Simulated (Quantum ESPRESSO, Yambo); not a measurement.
Related calculations, starting from P (puckered monolayer).

The cell holds 4 atoms: 4 P. Its edges and angles: a = 4.627 Å, b = 3.304 Å, c = 14.000 Å, α = 90.0°, β = 90.0°, γ = 90.0°. Vacuum lies along c.

```
P
1.0
     4.62716    0.00000    0.00000
     0.00000    3.30435    0.00000
     0.00000    0.00000   14.00000
P
4
Direct
  0.08877 0.00000 0.57527
  0.41123 0.50000 0.57527
  0.58877 0.50000 0.42473
  0.91123 0.00000 0.42473
```

The structure was relaxed with PBE. The runs that relaxed it are not among those shown.

Binding of the lowest exciton below the direct gap on several meshes. Program: Yambo 5.3.0.

| run | 100 / in-plane k points | binding (eV) |
| --- | --- | --- |
| 16×22×1 | 0.2841 | 0.585 |
| 14×18×1 | 0.3968 | 0.600 |
| 12×16×1 | 0.5208 | 0.625 |
| 8×10×1 | 1.25 | 0.714 |
| 6×8×1 | 2.083 | 0.782 |

**Question.** Fit the values against 100 / in-plane k points by a straight line and predict the withheld run, 10×14×1 (100 / in-plane k points = 0.7143). How good is the prediction?

Least squares: the means are x = 0.907 and y = 0.661 eV; Σ(x − x̄)(y − ȳ) = 0.253 and Σ(x − x̄)² = 2.299, so the slope is 0.11.

binding: 0.561 +0.1100 x eV, with an r.m.s. residual of 0.009 eV. It predicts 0.640 eV; the run gave 0.660 eV, a miss of +0.020 eV, 10 % of the range of the series. The form holds roughly.

With all rows in place the slope between neighbours lies between +0.08141 and +0.1957, so the series is no line and its intercept is not to be trusted; the two rows nearest to it give 0.545 eV.

Limits: not at the basis limit.

Measured cost of this study's runs, whether or not they are used above (PBE, P, 4 atoms, cutoff 36 Ry), on shared hosts:

| program | run | k-mesh | bands | empty bands | hardware | wall time |
| --- | --- | --- | --- | --- | --- | --- |
| Quantum ESPRESSO's pw.x | SCF | 8×10×1 | – | – | 8 MPI ranks of Intel Xeon 6975P-C (Granite Rapids) | 5.8 s |
| Quantum ESPRESSO's pw.x | states at fixed density | 6×8×1 | 35 | – | 8 MPI ranks of Intel Xeon 6975P-C (Granite Rapids) | 3.5 s |
| Quantum ESPRESSO's pw.x | states at fixed density | 8×10×1 | 35 | – | 8 MPI ranks of Intel Xeon 6975P-C (Granite Rapids) | 5.6 s |
| Quantum ESPRESSO's pw.x | states at fixed density | 10×14×1 | 35 | – | 8 MPI ranks of Intel Xeon 6975P-C (Granite Rapids) | 7.5 s |
| Quantum ESPRESSO's pw.x | states at fixed density | 12×16×1 | 35 | – | 8 MPI ranks of Intel Xeon 6975P-C (Granite Rapids) | 24 s |
| Quantum ESPRESSO's pw.x | states at fixed density | 14×18×1 | 35 | – | 8 MPI ranks of Intel Xeon 6975P-C (Granite Rapids) | 22 s |
| Quantum ESPRESSO's pw.x | states at fixed density | 16×22×1 | 35 | – | 8 MPI ranks of Intel Xeon 6975P-C (Granite Rapids) | 26 s |

Each time is that of one step. Some steps read the files of earlier runs, which need not all be listed here.

[Paths, hosts, dates, memory and timing lines, banners, echoed tables and standing remarks are left out of the program output.]

[Logs are printed without paths, hosts, clocks, repeated set-up lines and the standing remarks that a program may print on its own settings, such as how far it seeks lower states.]

[Runs of the session that timed out or met a known fault of the program may be left out.]

[Hosts, paths, dates, database ids (printed as entryN), source tags and the programs' standing remarks are cut or masked in the printed files.]

[This study's Quantum ESPRESSO runs used version 7.5.]
